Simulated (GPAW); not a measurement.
## Geometry or basis: what sets the conductance of BN in line between two Sn chains

How well does BN in line between two Sn chains conduct once its atoms have relaxed, and how much do cheaper levels lose?

Calculated with GPAW 26.7.0; GPAW LCAO, PAW setups; relaxation of the junction within the symmetry of its start, lead ends held, in the first sound run; inputs show where later runs differ.

## Step 1: The structure

The cell holds 14 atoms: 12 Sn, 1 B and 1 N. Cell: a = 9.000 Å, b = 9.000 Å, c = 35.611 Å, α = 90.0°, β = 90.0°, γ = 90.0°. Regions: left lead, 6 atoms (6 Sn); channel, 2 atoms (1 B and 1 N); right lead, 6 atoms (6 Sn). Vacuum lies along a and b. The structure is stacked along c, and the current runs across the ab planes.

## Step 2: Relaxation

Transmission follows bond lengths closely, so the atoms between the held lead ends are relaxed first, within whatever symmetry the start has.

Contents of run.py:

```python
import json
from ase import Atoms
from ase.constraints import FixAtoms
from ase.optimize import BFGS
from gpaw import GPAW, FermiDirac

device = Atoms(
    ['Sn', 'Sn', 'Sn', 'Sn', 'Sn', 'Sn', 'B', 'N', 'Sn', 'Sn', 'Sn', 'Sn', 'Sn', 'Sn'],
    positions=[
        [4.50000, 4.50000, 1.37500],
        [4.50000, 4.50000, 4.12500],
        [4.50000, 4.50000, 6.87500],
        [4.50000, 4.50000, 9.62500],
        [4.50000, 4.50000, 12.37500],
        [4.50000, 4.50000, 15.12500],
        [4.50000, 4.50000, 17.26780],
        [4.50000, 4.50000, 18.54780],
        [4.50000, 4.50000, 20.48560],
        [4.50000, 4.50000, 23.23560],
        [4.50000, 4.50000, 25.98560],
        [4.50000, 4.50000, 28.73560],
        [4.50000, 4.50000, 31.48560],
        [4.50000, 4.50000, 34.23560]],
    cell=[[9.0, 0.0, 0.0], [0.0, 9.0, 0.0], [0.0, 0.0, 35.6106]],
    pbc=True)

device.set_constraint(FixAtoms([0, 1, 2, 3, 4, 9, 10, 11, 12, 13]))
device.calc = GPAW(mode='lcao', basis='dzp', xc='PBE', h=0.18,
                   kpts={'size': (1, 1, 2), 'gamma': True},
                   symmetry={'tolerance': 1e-3, 'extra_ids': [1, 1, 1, 1, 1, 0, 0, 0, 0, 1, 1, 1, 1, 1]},
                   occupations=FermiDirac(0.1), maxiter=250,
                   mixer=dict(beta=0.1, nmaxold=8, weight=100.0),
                   convergence=dict(density=0.0001), txt='relax.txt')
path = []
opt = BFGS(device, maxstep=0.15)
opt.attach(lambda: path.append((device.get_potential_energy(), device.positions.tolist(), device.get_forces().tolist())))
relaxed = bool(opt.run(fmax=0.05, steps=50))
json.dump(dict(relaxed=relaxed, path=path, positions=device.positions.tolist(), moments=device.get_magnetic_moments().tolist(),
               forces=device.get_forces(apply_constraint=False).tolist()), open('result.json', 'w'))
```

On the command line:

```
> OMP_NUM_THREADS=1 OPENBLAS_NUM_THREADS=1 python run.py
```

Log:

```text
Step          Energy          fmax
BFGS:    0      -40.111987        1.243982
BFGS:    1      -40.144087        0.819869
BFGS:    2      -40.171809        0.531287
BFGS:    3      -40.178346        0.420948
BFGS:    4      -40.188067        0.416755
BFGS:    5      -40.194131        0.365319
BFGS:    6      -40.202510        0.481194
BFGS:    7      -40.212690        0.536788
BFGS:    8      -40.223605        0.325376
BFGS:    9      -40.222509        0.290443
BFGS:   10      -40.227536        0.059209
BFGS:   11      -40.227992        0.077623
BFGS:   12      -40.228163        0.048599
```

Elapsed: 8.7 min, on 1 thread of Arm Neoverse V1, shared host; peak memory 1.6 GiB.

Step by step:

```
step  energy less that of the first step (eV)  largest force (eV/Å)
   1                                   0.0000                1.2440
   2                                  -0.0322                0.8199
   3                                  -0.0594                0.5313
   4                                  -0.0660                0.4209
   5                                  -0.0759                0.4168
   6                                  -0.0822                0.3653
   7                                  -0.0911                0.4812
   8                                  -0.1020                0.5368
   9                                  -0.1135                0.3254
  10                                  -0.1133                0.2904
  11                                  -0.1177                0.0592
  12                                  -0.1181                0.0776
  13                                  -0.1182                0.0486
```

The atoms that moved most (Å):

| atom | dx | dy | dz | length |
| --- | --- | --- | --- | --- |
| B7 | 0.000 | 0.000 | -0.157 | 0.157 |
| Sn6 | 0.000 | 0.000 | -0.142 | 0.142 |
| N8 | 0.000 | 0.000 | -0.141 | 0.141 |
| Sn9 | 0.000 | 0.000 | -0.068 | 0.068 |

The relaxation lowered the energy of the cell by 0.118 eV (energies extrapolated to zero smearing; the optimiser's log prints free energies). The largest force left on a free atom is 0.049 eV/Å.

## Step 3: GPAW, dzp

Localised orbitals split the wire into layers that couple to their neighbours alone, which is what the Green's function method needs; double zeta with polarisation is the usual level for numbers.

This step: GPAW LCAO, PAW setups; Landauer transmission from Green's functions with principal layers (ASE), zero bias (GPAW 26.7.0).

Contents of run.py:

```python
import json
import numpy as np
from ase import Atoms
from ase.transport.calculators import TransportCalculator
from gpaw import GPAW, FermiDirac
from gpaw.lcao.tools import get_lcao_hamiltonian
from scipy.linalg import eigh

# The junction with lead layers at both ends, along the third cell vector
device = Atoms(
    ['Sn', 'Sn', 'Sn', 'Sn', 'Sn', 'Sn', 'B', 'N', 'Sn', 'Sn', 'Sn', 'Sn', 'Sn', 'Sn'],
    positions=[
        [4.50000, 4.50000, 1.37500],
        [4.50000, 4.50000, 4.12500],
        [4.50000, 4.50000, 6.87500],
        [4.50000, 4.50000, 9.62500],
        [4.50000, 4.50000, 12.37500],
        [4.50000, 4.50000, 14.98317],
        [4.50000, 4.50000, 17.11089],
        [4.50000, 4.50000, 18.40666],
        [4.50000, 4.50000, 20.41728],
        [4.50000, 4.50000, 23.23560],
        [4.50000, 4.50000, 25.98560],
        [4.50000, 4.50000, 28.73560],
        [4.50000, 4.50000, 31.48560],
        [4.50000, 4.50000, 34.23560]],
    cell=[[9.0, 0.0, 0.0], [0.0, 9.0, 0.0], [0.0, 0.0, 35.6106]],
    pbc=True)

# One principal layer of the lead: the first 3 atoms of the device
lead = Atoms(
    ['Sn', 'Sn', 'Sn'],
    positions=[
        [4.50000, 4.50000, 1.37500],
        [4.50000, 4.50000, 4.12500],
        [4.50000, 4.50000, 6.87500]],
    cell=[[9.0, 0.0, 0.0], [0.0, 9.0, 0.0], [0.0, 0.0, 8.25]],
    pbc=True)

settings = dict(mode='lcao', basis='dzp', xc='PBE', h=0.18,
                occupations=FermiDirac(0.1), maxiter=250,
                mixer=dict(beta=0.1, nmaxold=8, weight=100.0),
                convergence=dict(density=0.0001))
energies = np.arange(-2, 2 + 1e-9, 0.025)
eta = 0.0001
n1, n2 = 1, 1
# k and -k transmit alike, so half of the mesh across the current serves
mesh = [(i, j) for i in range(n1) for j in range(n2) if (i, j) <= (-i % n1, -j % n2)]
weights = np.array([1 if (i, j) == (-i % n1, -j % n2) else 2 for i, j in mesh]) / (n1 * n2)

# [... helper functions left out ...]
fermi_lead = ground_state(lead, (1, 1, 14), 'lead.txt')
fermi_device = ground_state(device, (1, 1, 2), 'device.txt')
# [... loop over the mesh left out, but for ...]
        # Shift the lead onto the potential of the device's first layer
        shift = ((H[:, 0, 0] - H0[:, 0, 0]) / S0[0, 0]).real.mean()
# [...]
kT = 8.617333e-5 * 300
bias = [0.1, 0.2, 0.5, 1.0, 1.5, 2.0]
# [... integrals and printing left out ...]
```

Log:

```text
basis functions: device 302, principal layer 69
Fermi level: lead -2.9469 eV, device -2.9727 eV; lead shifted by 0.0264 eV
largest coupling past the next layer 3.84e-07 eV, largest misfit of the first layer 0.059 eV
  E-E_F (eV)   T (one spin)  [channel counts left out]
    -2.000    6.5030e-02
    -1.975    6.4994e-02
    -1.950    6.4948e-02
    -1.925    6.4894e-02
    -1.900    6.4835e-02
    -1.875    6.4770e-02
    -1.850    6.4703e-02
    -1.825    6.4633e-02
    -1.800    6.4562e-02
    -1.775    6.4492e-02
    -1.750    6.4422e-02
    -1.725    6.4354e-02
    -1.700    6.4287e-02
    -1.675    6.4224e-02
    -1.650    6.4164e-02
    -1.625    6.4108e-02
[...]
1.825    1.2225e+00
     1.850    1.2220e+00
     1.875    1.2207e+00
     1.900    1.2185e+00
     1.925    1.2154e+00
     1.950    1.2113e+00
     1.975    1.2064e+00
     2.000    1.2005e+00
conductance at 300 K: 1.2791 G0 a cell; thermopower -0.5256 uV/K
current from the zero-bias T(E) at 0.1 V: 9.8921 uA
current from the zero-bias T(E) at 0.2 V: 19.678 uA
current from the zero-bias T(E) at 0.5 V: 47.55 uA
current from the zero-bias T(E) at 1.0 V: 87.616 uA
current from the zero-bias T(E) at 1.5 V: 120.33 uA
current from the zero-bias T(E) at 2.0 V: 143.68 uA
```

Run time: 1.8 min. Hardware: 1 thread; peak memory 1.7 GiB.

This step gave:

| Item | Value |
| --- | --- |
| conductance | 1.279 G₀ |
| largest coupling past the next principal layer | 3.84e-7 eV |
| largest misfit of the first principal layer | 0.05865 eV |
| shift that aligns the lead | 0.02641 eV |
| basis functions of the junction | 302 |
| basis functions of a principal layer | 69 |
| transmission at the Fermi level (one spin) | 1.286 |

One spin. Transmission, zone mean against energy, zero at the Fermi level:

```csv
energy (eV),"transmission, zone mean"
-2.000,0.0650
-1.900,0.0648
-1.800,0.0646
-1.700,0.0643
-1.600,0.0641
-1.500,0.0639
-1.400,0.0638
-1.300,0.0638
-1.200,0.0640
-1.100,0.0642
-1.000,0.0645
-0.900,0.0648
-0.800,0.0653
-0.700,0.488
-0.600,0.675
-0.500,0.808
-0.400,0.909
-0.300,1.03
-0.200,1.15
-0.100,1.25
0.000,1.29
0.100,1.27
0.200,1.21
0.300,1.16
0.400,1.11
0.500,1.08
0.600,1.07
0.700,1.07
0.800,1.08
0.900,1.09
1.000,1.09
1.100,1.10
1.200,1.11
1.300,1.13
1.400,1.15
1.500,1.17
1.600,1.19
1.700,1.21
1.800,1.22
1.900,1.22
2.000,1.20
```

Not self-consistent under bias; the bias window is split evenly. Table of current through one cell, from the zero-bias transmission by bias:

```
bias (V)  current through one cell, from the zero-bias transmission (μA)
   0.100                                                            9.89
   0.200                                                            19.7
   0.500                                                            47.6
   1.000                                                            87.6
   1.500                                                             120
   2.000                                                             144
```

Table of transmission of the three most open eigenchannels by energy, zero at the Fermi level:

```csv
energy (eV),channel 1,channel 2,channel 3
-2.000,0.0650,0,0
-1.900,0.0648,0,0
-1.800,0.0646,0,0
-1.700,0.0643,0,0
-1.600,0.0641,0,0
-1.500,0.0639,0,0
-1.400,0.0638,0,0
-1.300,0.0638,0,0
-1.200,0.0640,0,0
-1.100,0.0642,0,0
-1.000,0.0645,0,0
-0.900,0.0648,0,0
-0.800,0.0653,1.3e-8,1.3e-8
-0.700,0.211,0.211,0.0658
-0.600,0.304,0.304,0.0663
-0.500,0.370,0.370,0.0668
-0.400,0.421,0.421,0.0674
-0.300,0.479,0.479,0.0679
-0.200,0.542,0.542,0.0685
-0.100,0.589,0.589,0.0690
0.000,0.608,0.608,0.0694
0.100,0.598,0.598,0.0698
0.200,0.572,0.572,0.0702
0.300,0.543,0.543,0.0705
0.400,0.520,0.520,0.0708
0.500,0.506,0.506,0.0710
0.600,0.501,0.501,0.0713
0.700,0.501,0.501,0.0715
0.800,0.504,0.504,0.0718
0.900,0.507,0.507,0.0721
1.000,0.510,0.510,0.0724
1.100,0.513,0.513,0.0729
1.200,0.518,0.518,0.0733
1.300,0.526,0.526,0.0739
1.400,0.536,0.536,0.0746
1.500,0.547,0.547,0.0755
1.600,0.559,0.559,0.0763
1.700,0.568,0.568,0.0773
1.800,0.572,0.572,0.0784
1.900,0.569,0.569,0.0796
2.000,0.560,0.560,0.0810
```

Couplings past the next layer reach 3.8e-7 eV, small enough to drop; the matrix elements of the cell's first layer differ from the bulk lead's by up to 0.059 eV. That layer keeps its own values in the calculation, and only beyond it is the lead taken as perfect. The Fermi levels of lead and junction count from different zeros of potential, one for each periodic cell; with both set to zero, the small remaining shift is what aligns them. By hand: G = 1.279 × 77.48 μS = 99.1 μS, a resistance of 10.1 kΩ; at 0.1 V a linear junction would pass 9.91 μA, and the integral over the bias window gives 9.89 μA.

## Step 4: Single-zeta polarised basis

One radial function a shell plus polarisation makes the matrices smaller; the question is what that costs.

run.py: that of step 3 with these lines changed.

```diff
@@ -39,3 +39,3 @@
 
-settings = dict(mode='lcao', basis='dzp', xc='PBE', h=0.18,
+settings = dict(mode='lcao', basis='szp(dzp)', xc='PBE', h=0.18,
                 occupations=FermiDirac(0.1), maxiter=250,
```

Log:

```text
basis functions: device 186, principal layer 42
Fermi level: lead -3.2112 eV, device -3.2610 eV; lead shifted by 0.0142 eV
largest coupling past the next layer 3.63e-07 eV, largest misfit of the first layer 0.053 eV
  E-E_F (eV)   T (one spin)  [channel counts left out]
    -2.000    5.8116e-02
    -1.975    5.8346e-02
    -1.950    5.8556e-02
    -1.925    5.8746e-02
    -1.900    5.8921e-02
    -1.875    5.9082e-02
    -1.850    5.9230e-02
    -1.825    5.9369e-02
    -1.800    5.9499e-02
    -1.775    5.9621e-02
    -1.750    5.9737e-02
    -1.725    5.9848e-02
    -1.700    5.9954e-02
    -1.675    6.0057e-02
    -1.650    6.0158e-02
    -1.625    6.0257e-02
[...]
1.825    1.2570e+00
     1.850    1.2579e+00
     1.875    1.2580e+00
     1.900    1.2574e+00
     1.925    1.2558e+00
     1.950    1.2534e+00
     1.975    1.2502e+00
     2.000    1.2460e+00
conductance at 300 K: 1.2642 G0 a cell; thermopower -0.8698 uV/K
current from the zero-bias T(E) at 0.1 V: 9.7772 uA
current from the zero-bias T(E) at 0.2 V: 19.448 uA
current from the zero-bias T(E) at 0.5 V: 46.967 uA
current from the zero-bias T(E) at 1.0 V: 86.209 uA
current from the zero-bias T(E) at 1.5 V: 117.69 uA
current from the zero-bias T(E) at 2.0 V: 140.58 uA
```

Run time: 77 s. Hardware: 1 thread; peak memory 1.7 GiB.

This step gave:

| Item | Value |
| --- | --- |
| conductance | 1.264 G₀ |
| largest coupling past the next principal layer | 3.63e-7 eV |
| largest misfit of the first principal layer | 0.05342 eV |
| shift that aligns the lead | 0.01423 eV |
| basis functions of the junction | 186 |
| basis functions of a principal layer | 42 |
| transmission at the Fermi level (one spin) | 1.271 |

One spin. Transmission, zone mean against energy, zero at the Fermi level:

| energy (eV) | transmission, zone mean |
| --- | --- |
| -2.000 | 0.0581 |
| -1.800 | 0.0595 |
| -1.600 | 0.0604 |
| -1.400 | 0.0611 |
| -1.200 | 0.0621 |
| -1.000 | 0.0632 |
| -0.800 | 0.0645 |
| -0.600 | 0.616 |
| -0.400 | 0.859 |
| -0.200 | 1.12 |
| 0.000 | 1.27 |
| 0.025 | 1.27 |
| 0.200 | 1.21 |
| 0.400 | 1.12 |
| 0.600 | 1.08 |
| 0.800 | 1.08 |
| 1.000 | 1.10 |
| 1.200 | 1.13 |
| 1.400 | 1.17 |
| 1.600 | 1.22 |
| 1.800 | 1.26 |
| 2.000 | 1.25 |

Not self-consistent under bias; the bias window is split evenly. Table of current through one cell, from the zero-bias transmission by bias:

| bias (V) | current through one cell, from the zero-bias transmission (μA) |
| --- | --- |
| 0.100 | 9.78 |
| 0.200 | 19.4 |
| 0.500 | 47.0 |
| 1.000 | 86.2 |
| 1.500 | 118 |
| 2.000 | 141 |

The transmission of the three most open eigenchannels by energy, zero at the Fermi level:

```csv
energy (eV),channel 1,channel 2,channel 3
-2.000,0.0581,0,0
-1.900,0.0589,0,0
-1.800,0.0595,0,0
-1.700,0.0600,0,0
-1.600,0.0604,0,0
-1.500,0.0607,0,0
-1.400,0.0611,0,0
-1.300,0.0616,0,0
-1.200,0.0621,0,0
-1.100,0.0626,0,0
-1.000,0.0632,0,0
-0.900,0.0638,0,0
-0.800,0.0645,1.4e-9,1.4e-9
-0.700,0.181,0.181,0.0652
-0.600,0.275,0.275,0.0659
-0.500,0.340,0.340,0.0666
-0.400,0.396,0.396,0.0674
-0.300,0.460,0.460,0.0681
-0.200,0.528,0.528,0.0688
-0.100,0.579,0.579,0.0695
0.000,0.600,0.600,0.0702
0.100,0.593,0.593,0.0709
0.200,0.570,0.570,0.0715
0.300,0.543,0.543,0.0721
0.400,0.521,0.521,0.0727
0.500,0.508,0.508,0.0733
0.600,0.502,0.502,0.0739
0.700,0.502,0.502,0.0746
0.800,0.505,0.505,0.0752
0.900,0.508,0.508,0.0758
1.000,0.513,0.513,0.0766
1.100,0.518,0.518,0.0773
1.200,0.524,0.524,0.0781
1.300,0.533,0.533,0.0790
1.400,0.544,0.544,0.0800
1.500,0.557,0.557,0.0811
1.600,0.569,0.569,0.0822
1.700,0.579,0.579,0.0835
1.800,0.585,0.585,0.0848
1.900,0.586,0.586,0.0862
2.000,0.579,0.579,0.0878
```

The conductance, 1.26 G₀, lies 1.2 % below that of the dzp run.

## Step 5: GPAW, sz: basis = "sz(dzp)"

The minimal basis is the cheapest rung: no second zeta and no polarisation.

run.py: that of step 4 with these lines changed.

```diff
@@ -39,3 +39,3 @@
 
-settings = dict(mode='lcao', basis='szp(dzp)', xc='PBE', h=0.18,
+settings = dict(mode='lcao', basis='sz(dzp)', xc='PBE', h=0.18,
                 occupations=FermiDirac(0.1), maxiter=250,
```

Log:

```text
basis functions: device 116, principal layer 27
Fermi level: lead -3.0928 eV, device -3.1534 eV; lead shifted by 0.0398 eV
largest coupling past the next layer 4.07e-07 eV, largest misfit of the first layer 0.084 eV
  E-E_F (eV)   T (one spin)  [channel counts left out]
    -2.000    5.9567e-02
    -1.975    5.9626e-02
    -1.950    5.9675e-02
[...]
1.975    1.1876e+00
     2.000    1.1847e+00
conductance at 300 K: 1.305 G0 a cell; thermopower -0.9038 uV/K
current from the zero-bias T(E) at 0.1 V: 10.093 uA
current from the zero-bias T(E) at 0.2 V: 20.077 uA
current from the zero-bias T(E) at 0.5 V: 48.498 uA
current from the zero-bias T(E) at 1.0 V: 89.34 uA
current from the zero-bias T(E) at 1.5 V: 123 uA
current from the zero-bias T(E) at 2.0 V: 147.02 uA
```

Elapsed: 58 s, on 1 thread; peak memory 1.6 GiB.

Numbers from this step:

```
conductance                                    : 1.305 G₀
largest coupling past the next principal layer : 4.07e-7 eV
largest misfit of the first principal layer    : 0.08399 eV
shift that aligns the lead                     : 0.03977 eV
basis functions of the junction                : 116
basis functions of a principal layer           : 27
transmission at the Fermi level (one spin)     : 1.312
```

One spin. Transmission, zone mean against energy, zero at the Fermi level:

```csv
energy (eV),"transmission, zone mean"
-2.000,0.0596
-1.900,0.0598
-1.800,0.0599
-1.700,0.0599
-1.600,0.0600
-1.500,0.0602
-1.400,0.0604
-1.300,0.0607
-1.200,0.0610
-1.100,0.0614
-1.000,0.0619
-0.900,0.0625
-0.800,0.408
-0.700,0.503
-0.600,0.704
-0.500,0.819
-0.400,0.911
-0.300,1.03
-0.200,1.16
-0.100,1.27
0.000,1.31
0.025,1.31
0.100,1.30
0.200,1.25
0.300,1.19
0.400,1.15
0.500,1.11
0.600,1.10
0.700,1.09
0.800,1.09
0.900,1.09
1.000,1.09
1.100,1.08
1.200,1.08
1.300,1.08
1.400,1.09
1.500,1.11
1.600,1.14
1.700,1.16
1.800,1.18
1.900,1.19
2.000,1.18
```

The conductance, 1.31 G₀, lies 2.0 % above that of the dzp run.

## Step 6: revPBE in the dzp basis: xc = "revPBE"

Back in the dzp basis, the functional changes from PBE to revPBE, to set the spread between functionals beside that between bases.

run.py: that of step 5 with these lines changed.

```diff
@@ -39,3 +39,3 @@
 
-settings = dict(mode='lcao', basis='sz(dzp)', xc='PBE', h=0.18,
+settings = dict(mode='lcao', basis='dzp', xc='revPBE', h=0.18,
                 occupations=FermiDirac(0.1), maxiter=250,
```

Log:

```text
basis functions: device 302, principal layer 69
Fermi level: lead -2.8676 eV, device -2.8923 eV; lead shifted by 0.0281 eV
largest coupling past the next layer 3.82e-07 eV, largest misfit of the first layer 0.059 eV
  E-E_F (eV)   T (one spin)  [channel counts left out]
    -2.000    6.7787e-02
    -1.975    6.7732e-02
    -1.950    6.7668e-02
[...]
1.975    1.2034e+00
     2.000    1.1977e+00
conductance at 300 K: 1.2662 G0 a cell; thermopower -0.4828 uV/K
current from the zero-bias T(E) at 0.1 V: 9.7926 uA
current from the zero-bias T(E) at 0.2 V: 19.48 uA
current from the zero-bias T(E) at 0.5 V: 47.075 uA
current from the zero-bias T(E) at 1.0 V: 86.827 uA
current from the zero-bias T(E) at 1.5 V: 119.14 uA
current from the zero-bias T(E) at 2.0 V: 142.31 uA
```

Wall time 1.7 min (1 thread); peak memory 1.7 GiB.

This step gave:

```yaml
conductance: 1.266 G₀
largest_coupling_past_the_next_principal_layer: 3.82e-7 eV
largest_misfit_of_the_first_principal_layer: 0.05948 eV
shift_that_aligns_the_lead: 0.02814 eV
basis_functions_of_the_junction: 302
basis_functions_of_a_principal_layer: 69
transmission_at_the_fermi_level_one_spin: 1.273
```

The conductance, 1.27 G₀, lies 1.0 % below that of the dzp run.

[end of part 1 of 2]

[Logs are printed without paths, hosts, clocks, repeated set-up lines and the standing remarks that a program may print on its own settings, such as how far it seeks lower states.]

[Hosts, paths, dates, database ids (printed as entryN), source tags and the programs' standing remarks are cut or masked in the printed files.]
